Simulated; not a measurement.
# Scatterers in a linear Fe chain, part 2 of 7

Wanted: T(E), conductance and thermopower of the chain with each of a few defects.

DFT RPBE, plane waves, PAW; relaxation of a chain's period (the session's first sound run).

So far. Step 2 (The relaxed wire): The cell's length comes to 2.326 Å with an absolute moment of 3.40 μB a cell.

## 3. The wire at its relaxed period

This step: DFT RPBE, plane waves, PAW; channels and complex bands of a perfect chain.

At the relaxed period the Bloch states of the perfect chain are found at each energy: those that move forward count the open channels, and those that decay describe how a disturbance dies away inside the wire itself. An energy step of 0.035 eV is under the 0.039 eV that the program asks for its thermal average at 300 K.

Contents of input.yaml:

```yaml
crystal:
  lattice:
    - [7.5, 0.0, 0.0]
    - [0.0, 7.5, 0.0]
    - [0.0, 0.0, 2.3261157933]
  atoms:
    - { symbol: Fe, position: [0.5, 0.5, 0.0], spin: 3.05 }
magnetization:
  spin_polarized: true
kpoints:
  mp_grid: { grid: [1, 1, 35] }
scf:
  occupations: { method: fermi_dirac, width: 0.05 }
hamiltonian:
  xc: rpbe
output:
  transmission:
    e_range: [-2, 2]
    de: 0.035
    kmesh: [1, 1]
    reduced_basis: true
    leads: [[0, 0]]
```

Started as:

```bash
$ dft run input.yaml --threads 4 --pin off --max-ram 8192MiB --backend cpu --events-out ev --progress --plain --runs-dir out
```

Numbers of over 12 decimals in the logs are rounded to 6 here.

Output:

```text
[...]
Crystal: 1 atoms, lattice volume = 130.844 Å³
Basis set: ecut = 420 eV, 2527 PW (Γ)
Bands: 14, of which v1, the nominal top of the filled ones, is band 8 counted from 1 (7 counted from 0)
Symmetry: 16 space group operations
[...]
k-points: 18 of 35
[...]
Starting moments: Σ|m| = 3.05 μB on 1 of 1 site
[...]
SCF iter   1: F=—  HF=-4481.699406 eV  |F-HF|=—  |Δ(HF+E_count)|=         —  Δρ=2.82e-2 (↑2.82e-2 ↓1.98e-2)  dr2=1.27e0  dr2_m=4.68e-1  M=3.431 μB ∫|m|=3.442 μB  β_m=0.30  ethr=3.10e-3  ⟨swp⟩=5.4  Hψ=2838  notcnv=0
[...]
SCF iter  10: F=-4482.404624 eV  HF=-4482.404624 eV  |F-HF|=1.29e-8  |Δ(HF+E_count)|=   2.34e-7  Δρ=2.36e-6 (↑9.10e-7 ↓2.36e-6)  dr2=3.95e-9  dr2_m=1.65e-9  M=3.336 μB ∫|m|=3.357 μB  ethr=1.96e-10  ⟨swp⟩=3.9  Hψ=2309  notcnv=0
SCF 1 converged in 10 iterations: F = -4482.404624 eV  dr2 = 3.95e-9
[...]
transmission: 6 of 36 steps passed
transmission: 9 of 36 steps passed
[...]
transmission: 36 of 36 steps passed
SCF converged after 10 iterations
Magnetization: 3.3362 μB (9.6681 up, 6.3319 down)
Absolute magnetization: 3.3574 μB (∫|ρ↑−ρ↓|, with the PAW one-centre terms)
[...]
Per-site moments (μB) at R_I (Å): [(3.022965, 0.959523)]
Free energy (F): -4482.404624 eV
[...]
Internal energy: -4482.385442 eV  (E = F + TS)
E sigma→0 (E₀):  -4482.395033 eV
Entropy (-TS):   -0.019182 eV (-19.182 meV/atom)
Fermi energy:    -1.719650 eV
[...]
--- Band table (eV; the first three rows and the last of 36) ---
  k-point 0 ↑: bands = [... 4 lower, -6.3632, -5.0726, -4.8208, -4.3470, -2.9594, -2.9594, -0.3580, -0.3580, ... 2 higher]
  k-point 1 ↑: bands = [... 4 lower, -6.3327, -5.0690, -4.8170, -4.3336, -2.9908, -2.9908, -0.3171, -0.3171, ... 2 higher]
  k-point 2 ↑: bands = [... 4 lower, -6.2417, -5.0582, -4.8058, -4.2934, -3.0797, -3.0797, -0.1991, -0.1991, ... 2 higher]
  k-point 17 ↓: bands = [... 4 lower, -2.8710, -2.8710, -1.1248, -0.6637, 0.0259, 1.5735, 5.7225, 7.2445, ... 2 higher]
--- Transmission ---
  basis      : 497 plane waves across, 3 finite elements along
  points     : 1, standing for a mesh of 1 x 1
  filling    : by the input's occupations and mesh, since the crystals that have channels conduct as metals do. If one of these is a semiconductor, that mesh has misplaced its level
  energies   : 115 from -2.000000 to 1.990000 eV about the Fermi level, 0.035000 eV apart; the leads are filled to 0.000000 eV, and channels, transmission and decay are at -0.005000 eV
  crystal 0  : Fe1, at the sites [0, 0], period 2.3261 Å: whole cells are its period
    offset         : up to 0.0000 Å between an atom of the period and one for which it stands
    filled         : 13.2 meV over the level at which it is neutral
    channels       : 1.000000e0 up, 5.000000e0 down
    conductance    : 4.1290e14 S/m² at 300 K; may be off by some 0.0 % by where its bands' edges are placed, 0.1 % from the distance to neutral
```

It took 6.3 s on 4 threads of AMD EPYC 9R45, shared host; peak memory 0.53 GiB; 20 s of CPU time.

In the SCF lines HF is the Harris–Foulkes energy and dr2 the Hartree energy of the density residual, in eV; the loop may stop once dr2 is under the threshold and the program's other checks hold. Hψ counts applications of the Hamiltonian.

Numbers from this step:

| Property | Result |
| --- | --- |
| energy at zero smearing | -4482.3950 eV |
| total moment | 3.336 μB |
| absolute moment | 3.357 μB |
| channels at the energy nearest the Fermi level, spin up | 1 |
| channels at the energy nearest the Fermi level, spin down | 5 |
| conductance of the lead as this run defines it | 2.998 G₀ |
| band gap | 0 eV |

Table of open channels of the lead by energy, zero at the Fermi level:

| energy (eV) | spin up | spin down |
| --- | --- | --- |
| -2.000 | 4 | 1 |
| -1.895 | 4 | 1 |
| -1.790 | 4 | 1 |
| -1.685 | 4 | 1 |
| -1.615 | 4 | 1 |
| -1.510 | 4 | 1 |
| -1.405 | 4 | 1 |
| -1.300 | 3 | 1 |
| -1.195 | 1 | 1 |
| -1.090 | 1 | 3 |
| -0.985 | 1 | 3 |
| -0.915 | 1 | 3 |
| -0.810 | 1 | 3 |
| -0.705 | 1 | 3 |
| -0.600 | 1 | 3 |
| -0.495 | 1 | 4 |
| -0.390 | 1 | 4 |
| -0.285 | 1 | 4 |
| -0.215 | 1 | 4 |
| -0.110 | 1 | 5 |
| -0.005 | 1 | 5 |
| 0.100 | 1 | 5 |
| 0.205 | 1 | 5 |
| 0.310 | 1 | 5 |
| 0.415 | 1 | 6 |
| 0.485 | 1 | 6 |
| 0.590 | 1 | 6 |
| 0.695 | 1 | 5 |
| 0.800 | 1 | 5 |
| 0.905 | 1 | 5 |
| 1.010 | 1 | 5 |
| 1.115 | 1 | 4 |
| 1.185 | 1 | 4 |
| 1.290 | 1 | 4 |
| 1.395 | 3 | 4 |
| 1.500 | 3 | 4 |
| 1.605 | 3 | 4 |
| 1.710 | 3 | 2 |
| 1.815 | 3 | 1 |
| 1.885 | 3 | 3 |

Spin up; the slowest values at each energy, most degenerate partners merged, listed up to 1.5 1/Å. Im kz of the slowest decaying states against energy, zero at the Fermi level:

| energy (eV) | decay 1 (Å⁻¹) | decay 2 (Å⁻¹) | decay 3 (Å⁻¹) | decay 4 (Å⁻¹) |
| --- | --- | --- | --- | --- |
| -2.000 | 0.838 | 0.966 | 1.19 | 1.20 |
| -1.790 | 0.933 | 1.04 | 1.17 | 1.18 |
| -1.615 | 0.997 | 1.09 | 1.15 | 1.16 |
| -1.405 | 1.06 | 1.12 | 1.15 | 1.15 |
| -1.195 | 0.0908 | 0.255 | 1.10 | 1.12 |
| -0.985 | 0.205 | 0.368 | 1.07 | 1.11 |
| -0.810 | 0.254 | 0.438 | 1.04 | 1.10 |
| -0.600 | 0.292 | 0.505 | 1.02 | 1.08 |
| -0.390 | 0.315 | 0.560 | 0.987 | 1.06 |
| -0.215 | 0.325 | 0.601 | 0.962 | 1.05 |
| -0.005 | 0.329 | 0.643 | 0.932 | 1.04 |
| 0.205 | 0.324 | 0.681 | 0.900 | 1.02 |
| 0.415 | 0.311 | 0.715 | 0.866 | 1.01 |
| 0.590 | 0.292 | 0.740 | 0.838 | 0.998 |
| 0.800 | 0.260 | 0.768 | 0.802 | 0.985 |
| 1.010 | 0.214 | 0.765 | 0.794 | 0.955 |
| 1.185 | 0.156 | 0.733 | 0.814 | 0.929 |
| 1.395 | 0.692 | 0.836 | 0.896 | 0.950 |
| 1.605 | 0.648 | 0.857 | 0.863 | 0.937 |
| 1.815 | 0.602 | 0.828 | 0.876 | 0.924 |

Spin down; the slowest values at each energy, most degenerate partners merged, listed up to 1.5 1/Å. Table of Im kz of the slowest decaying states by energy, zero at the Fermi level:

| energy (eV) | decay 1 (Å⁻¹) | decay 2 (Å⁻¹) | decay 3 (Å⁻¹) | decay 4 (Å⁻¹) |
| --- | --- | --- | --- | --- |
| -2.000 | 0.592 | 0.710 | 1.08 | 1.18 |
| -1.790 | 0.517 | 0.662 | 1.03 | 1.14 |
| -1.615 | 0.443 | 0.618 | 0.991 | 1.10 |
| -1.405 | 0.329 | 0.559 | 0.937 | 1.06 |
| -1.195 | 0.133 | 0.492 | 0.875 | 1.01 |
| -0.985 | 0.412 | 0.803 | 0.953 | 1.08 |
| -0.810 | 0.328 | 0.732 | 0.902 | 1.05 |
| -0.600 | 0.175 | 0.626 | 0.832 | 1.03 |
| -0.390 | 0.479 | 0.749 | 1.01 | 1.05 |
| -0.215 | 0.274 | 0.664 | 0.984 | 1.03 |
| -0.005 | 0.532 | 0.959 | 0.999 | 1.19 |
| 0.205 | 0.321 | 0.933 | 0.969 | 1.16 |
| 0.415 | 0.908 | 0.938 | 1.13 | 1.32 |
| 0.590 | 0.888 | 0.911 | 1.11 | 1.30 |
| 0.800 | 0.434 | 0.863 | 0.878 | 1.08 |
| 1.010 | 0.596 | 0.840 | 0.843 | 1.05 |
| 1.185 | 0.345 | 0.692 | 0.813 | 0.822 |
| 1.395 | 0.539 | 0.775 | 0.783 | 0.801 |
| 1.605 | 0.664 | 0.735 | 0.783 | 0.857 |
| 1.815 | 0.0369 | 0.131 | 0.693 | 0.758 |

Site moment by atom:

| atom | site moment (μB) |
| --- | --- |
| Fe1 | 3.02 |

By hand: the program gives 4.1290 × 10^14 S/m² over the cell's cross-section of 56.25 Å² = 5.625 × 10^-19 m², so one cell conducts 2.323 × 10^-4 S. Divided by G0 = 2e²/h = 7.748 × 10^-5 S this is 3.00 G0, a resistance of 4.31 kΩ.

At the computed energy nearest the Fermi level there are 1 spin-up and 5 spin-down channels, and the thermal average gives 3.00 G₀.

[end of part 2 of 7]

[Logs are printed without paths, hosts, clocks, repeated set-up lines and the standing remarks that a program may print on its own settings, such as how far it seeks lower states.]

[Hosts, paths, dates, database ids (printed as entryN), source tags and the programs' standing remarks are cut or masked in the printed files.]
